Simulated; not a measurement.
**Bands, cutoff and cost in G0W0 for Al2Se3 (alpha (ferroelectric) quintuple layer)**

Aim: see how the G0W0 gap of Al2Se3 (alpha (ferroelectric) quintuple layer) on PBE moves with empty bands and screening cutoff, and what each rung costs.

Calculated with an electronic-structure code; G0W0 on PBE, plane waves, PAW; PAW set soft_1.

### Step 1. Set-up

The cell holds 5 atoms: 3 Se and 2 Al. Its edges and angles: a = 3.790 Å, b = 3.790 Å, c = 35.700 Å, α = 90.0°, β = 90.0°, γ = 120.0°. Vacuum lies along c.

Structure file:

```cif
data_structure
_symmetry_space_group_name_H-M 'P 1'
_symmetry_Int_Tables_number 1
_cell_length_a 3.7897
_cell_length_b 3.7897
_cell_length_c 35.7000
_cell_angle_alpha 90.000
_cell_angle_beta 90.000
_cell_angle_gamma 120.000
_cell_volume 444.03
loop_
_atom_site_label
_atom_site_type_symbol
_atom_site_fract_x
_atom_site_fract_y
_atom_site_fract_z
_atom_site_occupancy
Se1 Se 0.00000 0.00000 0.58769 1
Al2 Al 0.33333 0.66667 0.55599 1
Se3 Se 0.33333 0.66667 0.49079 1
Al4 Al 0.66667 0.33333 0.44649 1
Se5 Se 0.00000 0.00000 0.41231 1
```

The structure was relaxed with PBE. The runs that relaxed it are not among those shown. The Coulomb interaction is cut off across the vacuum.

### Step 2. 86 empty bands, screening to 19.5 eV

G0W0 replaces the xc potential by the self-energy, built once from these orbitals. Only a window of levels is corrected, while the sums run over the empty bands that the input names. This step takes PAW set soft_1 files.

Input file input.yaml:

```yaml
crystal:
  lattice:
    - [3.7897032775, 0.0, 0.0]
    - [-1.8948516388, 3.2819793111, 0.0]
    - [0.0, 0.0, 35.7]
  atoms:
    - { symbol: Se, position: [0.0, 0.0, 0.587686756] }
    - { symbol: Al, position: [0.3333333333, 0.6666666667, 0.5559933346] }
    - { symbol: Se, position: [0.3333333333, 0.6666666667, 0.490792555] }
    - { symbol: Al, position: [0.6666666667, 0.3333333333, 0.4464901811] }
    - { symbol: Se, position: [0.0, 0.0, 0.412313244] }
  periodic: [true, true, false]
kpoints:
  mp_grid: { grid: [6, 6, 1] }
hamiltonian:
  xc: pbe
  pseudopotentials: { kind: paw, paw: { folder: soft_1 } }
scf:
  occupations: { method: fixed }
gw:
  n_empty_bands: 86
  ecut_chi: 19.5
  qp_bands: [v2, c2]
  qp_kpoints: band_edges
  screening: { model: contour_deformation }
```

On the command line:

```sh
$ dft run input.yaml --threads 4 --pin off --max-ram 17510MiB --backend cpu --events-out ev --progress --plain --runs-dir out
```

Numbers of over 12 decimals in the logs are rounded to 6 here.

The program printed:

```text
Engine: dft, aarch64-unknown-linux-gnu
Pseudopotentials: kind: paw
Pseudopotential: Se, paw, valence charge 16, recommended cutoff 420 eV (normal), soft_1/Se.paw
Pseudopotential: Al, paw, valence charge 3, recommended cutoff 420 eV (normal), soft_1/Al.paw
Functional definition: PBE
  parameter kappa = 0.804
  parameter beta = 0.066725
  exchange = pbe_x(kappa = kappa, mu = beta*pi^2/3)
  correlation = pbe_c(beta = beta)
Crystal: 5 atoms, lattice volume = 444.027 Å³
Basis set: ecut = 420 eV, 8687 PW (Γ)
Bands: 33, of which v1, the nominal top of the filled ones, is band 27 counted from 1 (26 counted from 0)
Symmetry: 6 space group operations
Space group: P3m1 (ITA 156), of the structure as read, at distance tolerance 7.6e-5 Å
k-points: 7 of 36 (time reversal used)
Non-local potential: Se, projectors of the file, l = 0: 2, l = 1: 2, l = 2: 3, l = 3: 1
Non-local potential: Al, projectors of the file, l = 0: 2, l = 1: 2, l = 2: 1
PAW form: soft (Blöchl's): semilocal exchange-correlation on the pseudo side does not see the compensation charge
PAW one-centre angular grid: Se, 590 points (default); XC on 64 Gauss nodes
PAW one-centre angular grid: Al, 110 points (default); XC on 64 Gauss nodes
Initial density: superposition of atomic densities (neutral atoms: chi_scale 0, normalization atom)
Initial wavefunctions: pseudopotential atomic-orbital guess
Functional: x = pbe(κ = 0.804, μ = 0.219515), c = pbe(β = 0.066725)
SCF iter   1: F=—  HF=-17486.974191 eV  |F-HF|=—  |Δ(HF+E_count)|=         —  Δρ=1.73e-2  dr2=2.75e0  ethr=3.10e-3  ⟨swp⟩=7.1  Hψ=964  notcnv=0  defer=26
preconditioner: auto → Resta (q_TF=auto, 1.920 Å⁻¹)  ε∞=1.7  [insulator: Δε(μ)=2.515 eV  Ē_g=10.030 eV  n_scr=26 (ndim 8)  ℏωp=8.6 eV  f_vac=0.715  ε∞_Penn≈1.7  vacuum switching on, ρ_ref=7.3e-3 e/Å³]
SCF iter   2: F=—  HF=-17486.704326 eV  |F-HF|=—  |Δ(HF+E_count)|=   2.70e-1  Δρ=9.64e-3  dr2=3.64e0  ethr=3.10e-3  ⟨swp⟩=5.0  Hψ=505  notcnv=0  defer=26
SCF iter   3: F=—  HF=-17486.572616 eV  |F-HF|=—  |Δ(HF+E_count)|=   1.32e-1  Δρ=7.29e-3  dr2=1.55e0  ethr=3.10e-3  ⟨swp⟩=4.6  Hψ=424  notcnv=0  defer=28
SCF iter   4: F=—  HF=-17486.426885 eV  |F-HF|=—  |Δ(HF+E_count)|=   1.46e-1  Δρ=4.02e-3  dr2=3.93e-1  ethr=2.86e-3  ⟨swp⟩=2.9  Hψ=340  notcnv=0  defer=28
SCF iter   5: F=—  HF=-17486.376943 eV  |F-HF|=—  |Δ(HF+E_count)|=   4.99e-2  Δρ=9.38e-4  dr2=1.06e-2  ethr=7.28e-4  ⟨swp⟩=3.6  Hψ=336  notcnv=0  defer=28
SCF iter   6: F=—  HF=-17486.375402 eV  |F-HF|=—  |Δ(HF+E_count)|=   1.54e-3  Δρ=2.29e-4  dr2=6.96e-4  ethr=1.95e-5  ⟨swp⟩=3.9  Hψ=400  notcnv=0  defer=28
SCF iter   7: F=—  HF=-17486.375390 eV  |F-HF|=—  |Δ(HF+E_count)|=   1.25e-5  Δρ=1.01e-4  dr2=3.13e-5  ethr=1.29e-6  ⟨swp⟩=3.0  Hψ=349  notcnv=0  defer=28
SCF iter   8: F=—  HF=-17486.375419 eV  |F-HF|=—  |Δ(HF+E_count)|=   2.93e-5  Δρ=3.41e-5  dr2=4.98e-6  ethr=5.80e-8  ⟨swp⟩=3.3  Hψ=366  notcnv=0  defer=28
SCF iter   9: F=—  HF=-17486.375425 eV  |F-HF|=—  |Δ(HF+E_count)|=   5.96e-6  Δρ=7.14e-6  dr2=7.71e-7  ethr=9.22e-9  ⟨swp⟩=3.0  Hψ=334  notcnv=0  defer=28
SCF iter  10: F=-17486.375425 eV  HF=-17486.375425 eV  |F-HF|=3.41e-8  |Δ(HF+E_count)|=   1.91e-7  Δρ=2.72e-6  dr2=9.09e-8  ethr=1.85e-10  ⟨swp⟩=17.7  Hψ=1479  notcnv=0
SCF 1 converged in 10 iterations: F = -17486.375425 eV  dr2 = 9.09e-8
  greatest PAW one-centre occupation: 1.000 electrons in one spin orbital (limit 2), on the Se atom at site 2 (counted from 0), in its partial waves of l = 2
NSCF: frozen V_eff on 7 k-points
G₀W₀ screening: q 1/7
[... further progress lines ...]
SCF converged after 10 iterations
Free energy (F): -17486.375425 eV
Harris-Foulkes:  -17486.375425 eV  (|F-HF|=3.41e-8)
Internal energy: -17486.375425 eV  (E = F + TS)
E sigma→0 (E₀):  -17486.375425 eV
Fermi energy:    -5.627485 eV
--- Per-component energies (eV) ---
  E_band       = -1836.322857
  E_kinetic    = 378.812542
  E_local      = -135910.963463  (includes V_loc(G=0)·N_el)
  E_nonlocal   = -1044.907258
  E_hartree    = 67820.948493
  E_xc         = -331.379864
  E_vxc        = -330.389811  (∫ρ·V_xc dr)
  E_paw        = -7328.414951  (= ΣΔE_a)
  E_vpaw       = -570.781631  (= ΣTr[D̂ρ^β])
  E_aug_tail   = -0.001101  (compensation charges beyond the density's cutoff)
  E_ewald      = 58929.530177
  E_smearing   = -0.000000  (= −TS)
  E_closure    = 0.000000  (closes the sum)
  Σ components = -17486.375425   (vs F -17486.375425, Δ=0.00e0)
--- Band table (eV; the first three rows and the last of 7) ---
  k-point 0: bands = [... 23 lower, -6.0447, -6.0447, -5.6886, -5.6886, -3.8822, -2.5870 (-2.5870°), -1.6453 (-1.6454°), -1.2839, ... 2 higher]
  k-point 1: bands = [... 23 lower, -6.7947, -6.6181, -6.3265, -5.6275, -2.9628, -2.1681 (-2.1680°), -1.6863 (-1.6863°), -0.8589 (-0.8635°), ... 2 higher]
  k-point 2: bands = [... 23 lower, -7.6649, -7.2766, -6.3983, -5.8707, -3.5986, -2.9512, -2.2712, -0.8838 (-0.8838°), ... 2 higher]
  k-point 6: bands = [... 23 lower, -8.2790, -8.1306, -7.5077, -5.9436, -3.3622, -2.3642, -0.8649, -0.7359, ... 2 higher]
  ° read free of the cell's end (the report's vacuum.weakly_bound_levels)
--- G₀W₀: contour deformation, 6 samples at zero and on the imaginary axis and 2 off it, 36 q-points, 86 empty bands' worth ---
  eigenvalues of the whole cell's RPA ε∞ on this k-mesh (on a slab, of 1 + 4πα/V) = 1.2177, 2.6564, 2.6564; static W/v taken at q = 0 is 0.543685
  gw.qp_kpoints: band_edges: 6 of 7 stored k-points solved, in 1 pass; an edge of the gap read off the rows below is read off those points alone
    valence top: of the k-points left out ik 4 came nearest to being solved in a further pass, in band 27 (counted from 1, as in the quasiparticle table): it holds the edge there only if its correction is more favourable than any solved in that band by at least 0.532 eV; those differ by 0.148 eV
    conduction bottom: of the k-points left out ik 4 came nearest to being solved in a further pass, in band 28 (counted from 1, as in the quasiparticle table): it holds the edge there only if its correction is more favourable than any solved in that band by at least 1.387 eV; those differ by 0.294 eV
    ik  band        ε_KS         Σx   Σc(E_QP)       V_xc       Z   E_QP_lin       E_QP  E_QP is
     0    26     -5.6886   -17.4366     2.3045   -15.0040  0.7740    -5.8170    -5.8167  root
     0    27     -5.6886   -17.4366     2.3045   -15.0040  0.7740    -5.8170    -5.8167  root
     0    28     -3.8822    -8.7410    -2.8079   -12.7205  0.8001    -2.6833    -2.7106  root
     0    29     -2.5870    -8.3026    -2.9759   -12.4465  0.7976    -1.3896    -1.4190  root
     1    26     -6.3265   -16.5831     2.4333   -13.8571  0.7608    -6.6213    -6.6192  root
     1    27     -5.6275   -17.4410     2.2746   -15.0487  0.7766    -5.7455    -5.7451  root
     1    28     -2.9628    -8.2864    -3.0072   -12.5141  0.7922    -1.7066    -1.7422  root
     1    29     -2.1681    -7.7002    -3.1075   -11.9719  0.7869    -0.9692    -1.0038  root
     2    26     -6.3983   -16.5235     2.4567   -13.7695  0.7537    -6.6979    -6.6956  root
     2    27     -5.8707   -17.2421     2.3238   -14.7575  0.7735    -6.0319    -6.0314  root
     2    28     -3.5986    -6.9240    -2.9966   -10.9435  0.7939    -2.5546    -2.5757  root
     2    29     -2.9512    -7.5743    -2.9820   -11.6680  0.7922    -1.8130    -1.8395  root
     3    26     -6.3915   -16.4168     2.4506   -13.6648  0.7516    -6.6953    -6.6929  root
     3    27     -6.0165   -17.1571     2.3605   -14.6132  0.7714    -6.2007    -6.2000  root
     3    28     -3.9251    -7.0072    -2.8901   -10.8747  0.7950    -2.9297    -2.9477  root
     3    29     -3.4346    -7.5812    -2.8653   -11.5281  0.7955    -2.3300    -2.3529  root
     5    26     -6.8941   -16.6538     2.4592   -13.9186  0.7553    -7.1722    -7.1701  root
     5    27     -6.0725   -16.6389     2.3962   -13.9767  0.7616    -6.3402    -6.3386  root
     5    28     -3.1726    -7.2309    -2.9006   -11.1222  0.7898    -2.1619    -2.1820  root
     5    29     -2.5662    -8.5094    -2.9977   -12.7614  0.7876    -1.2719    -1.3118  root
     6    26     -7.5077   -16.7192     2.5706   -13.8469  0.7450    -7.8122    -7.8093  root
     6    27     -5.9436   -16.8305     2.4226   -14.1532  0.7620    -6.1999    -6.1984  root
     6    28     -3.3622    -6.5218    -2.9696   -10.4176  0.7913    -2.4192    -2.4361  root
     6    29     -2.3642    -8.1669    -3.1052   -12.5262  0.7863    -1.0688    -1.1101  root
```

Elapsed: 38 s, on 4 threads of Arm Neoverse V1, shared host; peak memory 1.2 GiB; 2.4 min of CPU time.

The column dr2 measures how far the density is from self-consistency, as an energy; F and HF (Harris–Foulkes) agree once it is small.

This step gave:

```yaml
bands_summed: 113
plane_waves_in_the_screening_matrix: 103
q_points_in_the_mesh: 36
g0w0_gap_on_the_mesh: 2.797 eV
k_of_the_valence_top: 0, 0.1667, 0
k_of_the_conduction_bottom: 0, -0.5, 0
starting_gap_on_the_mesh: 1.702 eV
z_at_the_valence_top: 0.7766
z_at_the_conduction_bottom: 0.7950
least_direct_g0w0_gap_on_the_computed_points: 3.106 eV
```

The gap on the mesh goes from 1.70 eV to 2.80 eV, a correction of +1.10 eV. Between the two edge states, bare exchange in place of the xc potential would open the gap by 6.26 eV, and correlation takes back 5.16 eV.

### Step 3. 245 empty bands, screening to 39 eV

Another rung: the empty bands reach about as high as the screening cutoff, so the two stay in balance.

Edit input.yaml of step 2 so:

```diff
@@ -20,4 +20,4 @@
 gw:
-  n_empty_bands: 86
-  ecut_chi: 19.5
+  n_empty_bands: 245
+  ecut_chi: 39.0
   qp_bands: [v2, c2]
```

The program printed:

```text
[...]
Crystal: 5 atoms, lattice volume = 444.027 Å³
Basis set: ecut = 420 eV, 8687 PW (Γ)
Bands: 33, of which v1, the nominal top of the filled ones, is band 27 counted from 1 (26 counted from 0)
Symmetry: 6 space group operations
[...]
k-points: 7 of 36 (time reversal used)
[...]
SCF iter   1: F=—  HF=-17486.974191 eV  |F-HF|=—  |Δ(HF+E_count)|=         —  Δρ=1.73e-2  dr2=2.75e0  ethr=3.10e-3  ⟨swp⟩=7.1  Hψ=964  notcnv=0  defer=26
[...]
SCF iter  10: F=-17486.375425 eV  HF=-17486.375425 eV  |F-HF|=3.41e-8  |Δ(HF+E_count)|=   1.91e-7  Δρ=2.72e-6  dr2=9.09e-8  ethr=1.85e-10  ⟨swp⟩=17.7  Hψ=1479  notcnv=0
SCF 1 converged in 10 iterations: F = -17486.375425 eV  dr2 = 9.09e-8
[...]
NSCF: frozen V_eff on 7 k-points
G₀W₀ screening: q 1/7
[... further progress lines ...]
SCF converged after 10 iterations
Free energy (F): -17486.375425 eV
[...]
Internal energy: -17486.375425 eV  (E = F + TS)
E sigma→0 (E₀):  -17486.375425 eV
Fermi energy:    -5.627485 eV
[...]
--- Band table (eV; the first three rows and the last of 7) ---
  k-point 0: bands = [... 23 lower, -6.0447, -6.0447, -5.6886, -5.6886, -3.8822, -2.5870 (-2.5870°), -1.6453 (-1.6454°), -1.2839, ... 2 higher]
  k-point 1: bands = [... 23 lower, -6.7947, -6.6181, -6.3265, -5.6275, -2.9628, -2.1681 (-2.1680°), -1.6863 (-1.6863°), -0.8589 (-0.8635°), ... 2 higher]
  k-point 2: bands = [... 23 lower, -7.6649, -7.2766, -6.3983, -5.8707, -3.5986, -2.9512, -2.2712, -0.8838 (-0.8838°), ... 2 higher]
  k-point 6: bands = [... 23 lower, -8.2790, -8.1306, -7.5077, -5.9436, -3.3622, -2.3642, -0.8649, -0.7359, ... 2 higher]
  ° read free of the cell's end (the report's vacuum.weakly_bound_levels)
[...]
bands read: the sum over 272 bands ends inside a degenerate multiplet in 1 slot, whose members it reads at an even weight; the widest, k=0: bands 272 to 273 (counted from 1) at 1/2 each
[...]
0    26     -5.6886   -17.4366     2.0330   -15.0040  0.7629    -6.0913    -6.0882  root
     0    27     -5.6886   -17.4366     2.0330   -15.0040  0.7629    -6.0913    -6.0882  root
     0    28     -3.8822    -8.7410    -3.0878   -12.7205  0.7904    -2.9763    -2.9906  root
     0    29     -2.5870    -8.3026    -3.2791   -12.4465  0.7874    -1.7077    -1.7222  root
     1    26     -6.3265   -16.5831     2.2037   -13.8571  0.7511    -6.8557    -6.8488  root
     1    27     -5.6275   -17.4410     2.0029   -15.0487  0.7654    -6.0197    -6.0169  root
     1    28     -2.9628    -8.2864    -3.3093   -12.5141  0.7820    -2.0261    -2.0443  root
     1    29     -2.1681    -7.7002    -3.4212   -11.9719  0.7758    -1.3006    -1.3175  root
[...]
6    26     -7.5077   -16.7192     2.3507   -13.8469  0.7371    -8.0376    -8.0292  root
     6    27     -5.9436   -16.8305     2.1800   -14.1532  0.7517    -6.4469    -6.4409  root
     6    28     -3.3622    -6.5218    -3.2364   -10.4176  0.7820    -2.6949    -2.7029  root
     6    29     -2.3642    -8.1669    -3.4123   -12.5262  0.7749    -1.3958    -1.4172  root
```

Run time: 2 min. Hardware: 4 threads; peak memory 2.7 GiB; 7.8 min of CPU time.

This step gave:

```
bands summed                                 : 272
plane waves in the screening matrix          : 211
q-points in the mesh                         : 36
G0W0 gap on the mesh                         : 2.800 eV
k of the valence top                         : 0, 0.1667, 0
k of the conduction bottom                   : 0, -0.5, 0
starting gap on the mesh                     : 1.702 eV
Z at the valence top                         : 0.7654
Z at the conduction bottom                   : 0.7861
least direct G0W0 gap on the computed points : 3.098 eV
```

Against the run with 6×6×1 mesh, 86 empty bands, screening to 19.5 eV, PAW set soft_1 files, the gap moves by +0.003 eV.

### Step 4. 528 empty bands, screening to 65 eV

Edit input.yaml of step 3 so:

```diff
@@ -19,5 +19,6 @@
   occupations: { method: fixed }
+  convergence: { dr2_threshold: 1.0e-10 }
 gw:
-  n_empty_bands: 245
-  ecut_chi: 39.0
+  n_empty_bands: 528
+  ecut_chi: 65.0
   qp_bands: [v2, c2]
```

The program printed:

```text
[...]
Crystal: 5 atoms, lattice volume = 444.027 Å³
Basis set: ecut = 420 eV, 8687 PW (Γ)
Bands: 33, of which v1, the nominal top of the filled ones, is band 27 counted from 1 (26 counted from 0)
Symmetry: 6 space group operations
[...]
k-points: 7 of 36 (time reversal used)
[...]
1    29     -2.1682    -7.7001    -3.5891   -11.9718  0.7733    -1.4755    -1.4857  root
[...]
6    26     -7.5078   -16.7191     2.1404   -13.8469  0.7339    -8.2567    -8.2395  root
     6    27     -5.9436   -16.8305     1.9481   -14.1531  0.7471    -6.6864    -6.6728  root
     6    28     -3.3623    -6.5218    -3.3734   -10.4175  0.7806    -2.8353    -2.8400  root
     6    29     -2.3643    -8.1669    -3.5898   -12.5262  0.7720    -1.5817    -1.5949  root
[key lines of the parts left out:]
SCF converged after 13 iterations
Free energy (F): -17486.375425 eV
Fermi energy:    -5.627555 eV
```

It took 9.8 min on 4 threads; peak memory 6.3 GiB.

This step gave:

| Property | Result |
| --- | --- |
| bands summed | 555 |
| plane waves in the screening matrix | 557 |
| G0W0 gap on the mesh | 2.928 eV |
| k of the valence top | 0, 0.1667, 0 |
| k of the conduction bottom | 0, -0.5, 0 |
| starting gap on the mesh | 1.702 eV |
| least direct G0W0 gap on the computed points | 3.226 eV |

Against the run with 6×6×1 mesh, 245 empty bands, screening to 39 eV, PAW set soft_1 files, the gap moves by +0.13 eV.

[end of part 1 of 2]

[Paths, hosts, dates, memory and timing lines, banners, echoed tables and standing remarks are left out of the program output.]

[Logs are printed without paths, hosts, clocks, repeated set-up lines and the standing remarks that a program may print on its own settings, such as how far it seeks lower states.]

[Runs of the session that timed out or met a known fault of the program may be left out.]

[Cells called generated may have been cut or substituted from an entry of the Crystallography Open Database or the Materials Project.]

[Hosts, paths, dates, database ids (printed as entryN), source tags and the programs' standing remarks are cut or masked in the printed files.]
